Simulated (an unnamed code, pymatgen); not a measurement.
## Simulating diffraction from LiCdCl3

Aim: the powder lines of LiCdCl3, from the structure by a short script. A made-up structure: cell and coordinates come from a PBEsol relaxation of a made-up starting structure.

Library: pymatgen 2026.9.24; kinematic powder X-ray diffraction, neutral independent atoms without anomalous dispersion, Lorentz-polarisation factor of an unpolarised beam without monochromator.

## Run 1: Mo Kα (mean) X-rays, λ = 0.71073 Å

run.py:

```python
from pymatgen.analysis.diffraction.xrd import XRDCalculator
from pymatgen.core import Lattice, Structure

s = Structure.from_spacegroup(
    "P4mm", Lattice.tetragonal(4.7672, 6.18831),
    ["Cd", "Cl", "Cl", "Li"],
    [[0.5, 0.5, 0.44586],
     [0.5, 0, 0.62137],
     [0.5, 0.5, 0.0643],
     [0, 0, 0.74699]], tol=1e-3)
print(s.composition.formula, "|", len(s), "sites | density %.3f g/cm^3" % s.density)
calc = XRDCalculator(wavelength="MoKa", debye_waller_factors={"Cd": 0.33, "Cl": 0.43, "Li": 0.42})
pat = calc.get_pattern(s, two_theta_range=(2, 25))
from math import pi
print("  2theta        Q        d        I  hkl")
for tt, d, i, hkls in zip(pat.x, pat.d_hkls, pat.y, pat.hkls):
    if i >= 1:
        print(f"{tt:8.3f} {2 * pi / d:8.4f} {d:8.4f} {i:8.2f}  " + " ".join("(" + " ".join(map(str, h["hkl"])) + ")x%d" % h["multiplicity"] for h in hkls))
```

```console
$ python run.py
```

```text
Li1 Cd1 Cl3 | 5 sites | density 2.665 g/cm^3
  2theta        Q        d        I  hkl
   6.584   1.0153   6.1883    68.44  (0 0 1)x2
   8.550   1.3180   4.7672   100.00  (1 0 0)x4
  10.799   1.6637   3.7765    46.49  (1 0 1)x8
  12.103   1.8639   3.3709    13.73  (1 1 0)x4
  13.190   2.0307   3.0942    10.89  (0 0 2)x2
  13.790   2.1225   2.9602    28.97  (1 1 1)x8
  15.739   2.4209   2.5954    33.28  (1 0 2)x8
  17.148   2.6360   2.3836    40.75  (2 0 0)x4
  17.938   2.7564   2.2795    34.93  (1 1 2)x8
  18.386   2.8248   2.2243    21.28  (2 0 1)x8
  19.190   2.9471   2.1320    24.36  (2 1 0)x8
  19.840   3.0460   2.0628     1.87  (0 0 3)x2
  20.309   3.1171   2.0157    18.30  (2 1 1)x16
  21.639   3.3189   1.8931    14.66  (1 0 3)x8
  21.695   3.3275   1.8883    10.25  (2 0 2)x8
  23.305   3.5710   1.7595    27.76  (1 1 3)x8
  23.357   3.5790   1.7556    21.08  (2 1 2)x16
  24.343   3.7279   1.6855    13.72  (2 2 0)x4
```

Time and hardware: 1 s on 4 threads of Intel(R) Xeon(R) 6975P-C (Granite Rapids) (shared host), peak memory 0.16 GiB.

18 lines are printed; the strongest is 100 at 8.55° (d = 4.767 Å).

**Reading.** The cell of run 1 is tetragonal, P4mm. In the true structure no condition holds for general hkl: the lattice is primitive. The space group sets no further condition on zones or rows. Absences alone leave P4, P-4, P4/m, P422, P4mm, P-42m, P-4m2 and P4/mmm; intensities must choose among them.

[Logs are printed without paths, hosts, clocks, repeated set-up lines and the standing remarks that a program may print on its own settings, such as how far it seeks lower states.]

[A formula made up here can match a known compound.]
